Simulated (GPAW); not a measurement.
# Screening of a field by 1T-MgBr2 monolayer, part 2 of 2

Aim: the dipole that a field along the normal induces in 1T-MgBr2 monolayer.

GPAW 26.7.0; GPAW, PAW setups; layer in a repeated cell with vacuum, relaxation of atoms and in-plane cell (the session's first sound run).

So far. Step 8 (In a field): The dipole is now 0.0314 e Å, against -2.5e-5 in the run without a field.

### Step 9. Field on

Level of this step: GPAW, PAW setups; slab in vacuum (GPAW).

File run.py:

```python
import json
import numpy as np
from ase import Atoms
from gpaw import GPAW, PW
from gpaw.external import ConstantElectricField

slab = Atoms(
    ['Br', 'Mg', 'Br'],
    positions=[
        [1.93905, 1.11951, 7.00000],
        [0.00000, 0.00000, 8.50980],
        [0.00000, 2.23902, 10.01960]],
    cell=[[3.8781, 0.0, 0.0], [-1.93905, 3.35854, 0.0], [0.0, 0.0, 17.0196]],
    pbc=[True, True, False])

slab.calc = GPAW(mode=PW(400), xc='PBE', kpts={'size': (9, 9, 1), 'gamma': True},
                 occupations={'name': 'fermi-dirac', 'width': 0.05}, nbands='200%',
                 convergence={'density': 1e-05}, maxiter=200,
                 poissonsolver={'dipolelayer': 'xy'},
                 external=ConstantElectricField(0.2, [0, 0, 1]),
                 symmetry={'tolerance': 1e-3}, txt='slab.txt')
result = {}
energy = slab.get_potential_energy()
fermi = slab.calc.get_fermi_level()
v = slab.calc.get_electrostatic_potential().mean((0, 1)) - fermi
n = slab.calc.get_pseudo_density().mean((0, 1))
L = slab.cell[2, 2]
z = np.arange(len(v)) * L / len(v)
low, high = slab.positions[:, 2].min(), slab.positions[:, 2].max()
below, above = np.interp([low - 4.8, high + 4.8], z, v)
slopes = [np.interp(x, z, np.gradient(v, z)) for x in (low - 4.8, high + 4.8)]
eps = np.array([[slab.calc.get_eigenvalues(k, s) for k in range(len(slab.calc.get_ibz_k_points()))]
                for s in range(slab.calc.get_number_of_spins())]) - fermi
top, bottom = eps[eps < 0].max(), eps[eps > 0].min()
dipole = slab.get_dipole_moment()[2]
print(f'energy {energy:.4f} eV, Fermi level {fermi:.4f} eV, dipole {dipole:.5f} e A')
print(f'potential 4.8 A off the faces, from the Fermi level: lower {below:.4f} eV, upper {above:.4f} eV')
print(f'slope of the potential there: lower {slopes[0]:.5f}, upper {slopes[1]:.5f} eV/A')
print(f'nearest levels on the mesh: {top:.4f} and {bottom:.4f} eV')
print('magnetic moment', round(slab.get_magnetic_moment(), 3))
result.update(energy=energy, fermi=fermi, dipole=dipole, below=below, above=above, slopes=slopes, edges=[top, bottom],
              z=z.tolist(), v=v.tolist(), n=n.tolist(), positions=slab.positions.tolist(),
              forces=slab.get_forces(apply_constraint=False).tolist(), moments=slab.get_magnetic_moments().tolist())
json.dump(result, open('result.json', 'w'))
```

On the command line:

```
$ OMP_NUM_THREADS=1 OPENBLAS_NUM_THREADS=1 python run.py
```

Output:

```text
energy -9.3378 eV, Fermi level -2.1345 eV, dipole 0.06284 e A
potential 4.8 A off the faces, from the Fermi level: lower 5.6062 eV, upper 4.7331 eV
slope of the potential there: lower -0.00004, upper -0.00000 eV/A
nearest levels on the mesh: -2.2367 and 2.5159 eV
magnetic moment 0.0
```

Elapsed: 56 s, on 1 thread of INTEL XEON PLATINUM 8581C at 2.10GHz (Emerald Rapids), shared host; peak memory 0.26 GiB.

Table of electrostatic potential energy of an electron (without an applied field's), less the Fermi level, planar mean by z:

```csv
z (Å),"electrostatic potential energy of an electron (without an applied field's), less the Fermi level, planar mean (eV)"
0,5.17
1,5.61
2,5.61
3,5.61
4,5.60
5,5.53
6,3.72
7,-11.5
8,-2.96
9,-3.21
10,-12.1
11,2.84
12,4.66
13,4.73
14,4.73
15,4.73
16,4.73
```

The dipole is now 0.0628 e Å, against -2.5e-5 in the run without a field.

### Step 10. In a field

run.py: that of step 9 with these lines changed.

```diff
@@ -19,3 +19,3 @@
                  poissonsolver={'dipolelayer': 'xy'},
-                 external=ConstantElectricField(0.2, [0, 0, 1]),
+                 external=ConstantElectricField(0.3, [0, 0, 1]),
                  symmetry={'tolerance': 1e-3}, txt='slab.txt')
```

Output:

```text
energy -9.3456 eV, Fermi level -2.0983 eV, dipole 0.09428 e A
potential 4.8 A off the faces, from the Fermi level: lower 5.7892 eV, upper 4.4793 eV
slope of the potential there: lower -0.00005, upper -0.00001 eV/A
nearest levels on the mesh: -2.2606 and 2.4628 eV
magnetic moment 0.0
```

It took 56 s on 1 thread; peak memory 0.26 GiB.

The dipole is now 0.0943 e Å, against -2.5e-5 in the run without a field.

### Step 11. The series

The members are put on one axis.

This step: induced dipole against applied field (GPAW 26.7.0).

Dipole along the normal against field:

```csv
field (V/Å),dipole along the normal (e·Å)
-0.200,-0.0628
-0.100,-0.0314
-0.050,-0.0157
0.000,-2.5e-5
0.050,0.0157
0.100,0.0314
0.200,0.0628
0.300,0.0943
```

### Step 12. A changed run

One more run, with changed settings.

This step: GPAW, PAW setups; slab in vacuum (GPAW 26.7.0).

run.py: that of step 10 with these lines changed.

```diff
@@ -4,3 +4,2 @@
 from gpaw import GPAW, PW
-from gpaw.external import ConstantElectricField
 
@@ -17,5 +16,4 @@
                  occupations={'name': 'fermi-dirac', 'width': 0.05}, nbands='200%',
-                 convergence={'density': 1e-05}, maxiter=200,
+                 convergence={'density': 1e-05}, maxiter=6,
                  poissonsolver={'dipolelayer': 'xy'},
-                 external=ConstantElectricField(0.3, [0, 0, 1]),
                  symmetry={'tolerance': 1e-3}, txt='slab.txt')
```

Output:

```text
gpaw.KohnShamConvergenceError
```

Wall time 9.3 s (1 thread); peak memory 0.19 GiB.

No converged result was reached; the numbers in the log don't describe the system.

The fault put into the input: too few SCF iterations (maxiter = 6).

### Step 13. Results

* work function, both faces (Fermi level placed in the gap by the smearing): 4.95 eV
* ionisation energy from the upper face (highest filled level on the mesh): 7.42 eV
* electron affinity from the upper face (lowest empty Kohn-Sham level on the mesh): 2.64 eV
* dipole along the normal: -2.5e-5 e Å, near the numerical noise
* induced dipole per field: 0.314 e Å per V/Å
* out-of-plane polarisability per area, α/(ε0 A): 4.37 Å

In words: The field induces 0.314 e Å per V/Å, a polarisable thickness α/(ε0 A) of 4.37 Å beside 3.02 Å between the outermost nuclei. A perfect conductor would give the distance between its two image planes; a dielectric of thickness t gives t(1 - 1/ε). The levels nearest the Fermi level on the mesh lie 4.78 eV apart, so the slab is gapped there: the smearing puts the Fermi level inside the gap, and from either face the ionisation energy is the work function plus 2.5 eV. Both are Kohn-Sham levels on the mesh, and semilocal gaps are too small, so the affinity tends to come out too large and the ionisation energy too small. The induced dipole is linear in the field over this range. The layer's cell and atoms come from the relaxation; spin-orbit coupling and temperature are left out.

[Logs are printed without paths, hosts, clocks, repeated set-up lines and the standing remarks that a program may print on its own settings, such as how far it seeks lower states.]

[Hosts, paths, dates, database ids (printed as entryN), source tags and the programs' standing remarks are cut or masked in the printed files.]
